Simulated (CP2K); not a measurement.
# Core excitations of 1,4-difluorobenzene, part 2 of 2

Where do the core excitations of 1,4-difluorobenzene lie (F K edge), and which settings decide that?

CP2K 2026.2; core excitations of 1,4-difluorobenzene by linear-response TDDFT with core-valence separation.

So far. Step 4 (GW2X correction, F K edge): Against PBEh(45%) in aug-cc-pVDZ, the leading line moves by +6.27 eV, to 689.96 eV. Step 5 (Another functional, F K edge): For F1 the rule picks another line of the list in the two runs, so no shift is given.

## 6. GW2X on another functional, F K edge

Level of this step: core excitations by linear-response TDDFT with core-valence separation, all-electron GAPW, BHandHLYP, GW2X correction of the core level (CP2K).

Changed: functional from PBEh(45%) to BHandHLYP and GW2X switched on. The orbitals of the earlier run with this functional and basis are copied in, so most of the SCF is skipped.

Contents of run.inp:

```
&GLOBAL
  PROJECT mol
  RUN_TYPE ENERGY
  PRINT_LEVEL LOW
  PREFERRED_DIAG_LIBRARY SCALAPACK
&END GLOBAL
&FORCE_EVAL
  &DFT
    BASIS_SET_FILE_NAME EMSL_BASIS_SETS
    POTENTIAL_FILE_NAME POTENTIAL
    AUTO_BASIS RI_XAS MEDIUM
    CHARGE 0
    &MGRID
      CUTOFF 300
      REL_CUTOFF 50
      NGRIDS 5
    &END MGRID
    &QS
      METHOD GAPW
    &END QS
    &POISSON
      PERIODIC NONE
      PSOLVER WAVELET
    &END POISSON
    &SCF
      SCF_GUESS RESTART
      EPS_SCF 1.0E-07
      MAX_SCF 60
    &END SCF
    &XC
      &XC_FUNCTIONAL
        &HYB_GGA_XC_BHANDHLYP
        &END HYB_GGA_XC_BHANDHLYP
      &END XC_FUNCTIONAL
      &HF
        FRACTION 0.5
        &MEMORY
          MAX_MEMORY 6000
        &END MEMORY
      &END HF
    &END XC
    &XAS_TDP
      &DONOR_STATES
        DEFINE_EXCITED BY_INDEX
        ATOM_LIST 1
        STATE_TYPES 1s
        N_SEARCH 8
        LOCALIZE
      &END DONOR_STATES
      TAMM_DANCOFF T
      N_EXCITED 30
      GRID F 150 200
      &KERNEL
        RI_REGION 3
        &XC_FUNCTIONAL
          &HYB_GGA_XC_BHANDHLYP
          &END HYB_GGA_XC_BHANDHLYP
        &END XC_FUNCTIONAL
        &EXACT_EXCHANGE
          FRACTION 0.5
        &END EXACT_EXCHANGE
      &END KERNEL
      &GW2X
      &END GW2X
    &END XAS_TDP
    &LOCALIZE
    &END LOCALIZE
  &END DFT
  &SUBSYS
    &CELL
      ABC 14 14 14
      PERIODIC NONE
    &END CELL
    &TOPOLOGY
      &CENTER_COORDINATES
      &END CENTER_COORDINATES
    &END TOPOLOGY
    &COORD
      F     2.715097    0.181087   -0.091245
      C     1.356180    0.091074   -0.046013
      C     0.614493    1.267410   -0.016051
      C    -0.777849    1.173674    0.031329
      C    -1.356180   -0.091074    0.046013
      F    -2.715097   -0.181087    0.091245
      C    -0.614493   -1.267410    0.016051
      C     0.777849   -1.173674   -0.031329
      H     1.121166    2.230602   -0.031632
      H    -1.410447    2.059062    0.057934
      H    -1.121166   -2.230602    0.031632
      H     1.410447   -2.059062   -0.057934
    &END COORD
    &KIND F
      BASIS_SET aug-cc-pVDZ
      POTENTIAL ALL
    &END KIND
    &KIND C
      BASIS_SET aug-cc-pVDZ
      POTENTIAL ALL
    &END KIND
    &KIND H
      BASIS_SET aug-cc-pVDZ
      POTENTIAL ALL
    &END KIND
  &END SUBSYS
&END FORCE_EVAL
```

Run with:

```console
$ OMP_NUM_THREADS=2 cp2k.psmp -i run.inp -o run.out
```

Numbers of over 12 decimals in the logs are rounded to 6 here.

The log of the run:

```text
 [... SCF ...]
 Total energy:                                              -430.557234
 [...]
  # Start of calculations for donor state of type 1s for atom   1 of kind F
    The following localized MO(s) have been associated with the donor state(s)
    based on the overlap with the components of a minimal STO basis:
                                             Spin   MO index     overlap(sum)
                                                1          1          0.99738
[...]
4                        0.000044
      Final GW2X shift for this donor MO (eV):   2.588322
    Calculations done:
    First singlet XAS excitation energy (eV):                689.038038
    Ionization potentials for XPS (GW2X):                    692.271804
  !===========================================================================!
  !     End of TDDFPT driven X-rays absorption spectroscopy calculations      !
  !===========================================================================!
 ENERGY| Total FORCE_EVAL ( QS ) energy [hartree]           -428.435318
```

It took 28 s on 2 threads of Arm Neoverse V2, shared host; peak memory 2.7 GiB; 49 s of CPU time.

The closing ENERGY line (-428.435 Ha) differs from the SCF total energy (-430.557 Ha); it is printed after the GW2X step and isn't used here.

For F1 the rule picks another line of the list in the two runs, so no shift is given.

```csv
atom,GW2X shift (eV),core ionisation energy (eV),leading line (eV),term value (eV)
F1,2.59,692.27,689.04,3.23
```

## 7. Another basis, F K edge

Changed: basis from aug-cc-pVDZ to 6-311G**.

Contents of run.inp:

```
&GLOBAL
  PROJECT mol
  RUN_TYPE ENERGY
  PRINT_LEVEL LOW
  PREFERRED_DIAG_LIBRARY SCALAPACK
&END GLOBAL
&FORCE_EVAL
  &DFT
    BASIS_SET_FILE_NAME EMSL_BASIS_SETS
    POTENTIAL_FILE_NAME POTENTIAL
    AUTO_BASIS RI_XAS MEDIUM
    CHARGE 0
    &MGRID
      CUTOFF 300
      REL_CUTOFF 50
      NGRIDS 5
    &END MGRID
    &QS
      METHOD GAPW
    &END QS
    &POISSON
      PERIODIC NONE
      PSOLVER WAVELET
    &END POISSON
    &SCF
      SCF_GUESS ATOMIC
      EPS_SCF 1.0E-07
      MAX_SCF 60
    &END SCF
    &XC
      &XC_FUNCTIONAL
        &HYB_GGA_XC_PBEH
          _BETA 0.45
        &END HYB_GGA_XC_PBEH
      &END XC_FUNCTIONAL
      &HF
        FRACTION 0.45
        &MEMORY
          MAX_MEMORY 6000
        &END MEMORY
      &END HF
    &END XC
    &XAS_TDP
      &DONOR_STATES
        DEFINE_EXCITED BY_INDEX
        ATOM_LIST 1
        STATE_TYPES 1s
        N_SEARCH 8
        LOCALIZE
      &END DONOR_STATES
      TAMM_DANCOFF T
      N_EXCITED 30
      GRID F 150 200
      &KERNEL
        RI_REGION 3
        &XC_FUNCTIONAL
          &HYB_GGA_XC_PBEH
            _BETA 0.45
          &END HYB_GGA_XC_PBEH
        &END XC_FUNCTIONAL
        &EXACT_EXCHANGE
          FRACTION 0.45
        &END EXACT_EXCHANGE
      &END KERNEL
    &END XAS_TDP
    &LOCALIZE
    &END LOCALIZE
  &END DFT
  &SUBSYS
    &CELL
      ABC 14 14 14
      PERIODIC NONE
    &END CELL
    &TOPOLOGY
      &CENTER_COORDINATES
      &END CENTER_COORDINATES
    &END TOPOLOGY
    &COORD
      F     2.715097    0.181087   -0.091245
      C     1.356180    0.091074   -0.046013
      C     0.614493    1.267410   -0.016051
      C    -0.777849    1.173674    0.031329
      C    -1.356180   -0.091074    0.046013
      F    -2.715097   -0.181087    0.091245
      C    -0.614493   -1.267410    0.016051
      C     0.777849   -1.173674   -0.031329
      H     1.121166    2.230602   -0.031632
      H    -1.410447    2.059062    0.057934
      H    -1.121166   -2.230602    0.031632
      H     1.410447   -2.059062   -0.057934
    &END COORD
    &KIND F
      BASIS_SET 6-311G**
      POTENTIAL ALL
    &END KIND
    &KIND C
      BASIS_SET 6-311G**
      POTENTIAL ALL
    &END KIND
    &KIND H
      BASIS_SET 6-311G**
      POTENTIAL ALL
    &END KIND
  &END SUBSYS
&END FORCE_EVAL
```

The log of the run:

```text
 [... SCF ...]
 Total energy:                                              -430.383056
 [...]
  # Start of calculations for donor state of type 1s for atom   1 of kind F
    The following localized MO(s) have been associated with the donor state(s)
    based on the overlap with the components of a minimal STO basis:
                                             Spin   MO index     overlap(sum)
                                                1          1          0.99924
    The next best overlap for spin 1 is 0.00000 for MO with index    1
    Mulliken population analysis retricted to the associated MO(s) yields:
                                                  Spin  MO index     charge
                                                     1         1      1.000
    Calculations done:
    First singlet XAS excitation energy (eV):                682.767205
  !===========================================================================!
  !     End of TDDFPT driven X-rays absorption spectroscopy calculations      !
  !===========================================================================!
 ENERGY| Total FORCE_EVAL ( QS ) energy [hartree]           -430.383056
```

Elapsed: 43 s, on 2 threads; peak memory 1.8 GiB.

Against PBEh(45%) in aug-cc-pVDZ, the leading line moves by -0.69 eV, to 683.00 eV; the strength of F1's goes from 0.0289 to 0.0381. The next line of F1 over the strength cut lies 4.68 eV higher, against 1.00.

```csv
atom,energy (eV),states,"strength, one atom"
"F1 (bonded to C), 2 alike",682.77,1,0.0075
,683.00,2,0.0381
,687.68,1,0.0019
,689.44,1,0.0023
```

## 8. The F K edge level by level

```
           level  exact exchange (%)  F1 (eV)
       PBEh(45%)                  45  683.69*
       BHandHLYP                  50   686.45
PBEh(45%) + GW2X                  45  689.96*
BHandHLYP + GW2X                  50   689.04
```

Leading lines; a star marks one with a weaker line over the strength cut below it.

## 9. Summary of results

```
F 1s ionisation energy, PBEh(45%) + GW2X  : F1 692.55 eV
F K edge, leading lines, PBEh(45%) + GW2X : F1 689.96 eV
```

In words: Lines are vertical, at one geometry, with no vibrational structure. GW2X ionisation energies and lines can be off by 1 to 2 eV either way, and a good line position may hide errors that cancel. These values hold no scalar relativity, about 0.7 eV for F 1s. Rydberg lines, and the discretised continuum above threshold, depend on the basis and the box.

[Banner, clock and machine lines of the logs are left out without a mark of their own.]

[Logs are printed without paths, hosts, clocks, repeated set-up lines and the standing remarks that a program may print on its own settings, such as how far it seeks lower states.]

[Hosts, paths, dates, database ids (printed as entryN), source tags and the programs' standing remarks are cut or masked in the printed files.]
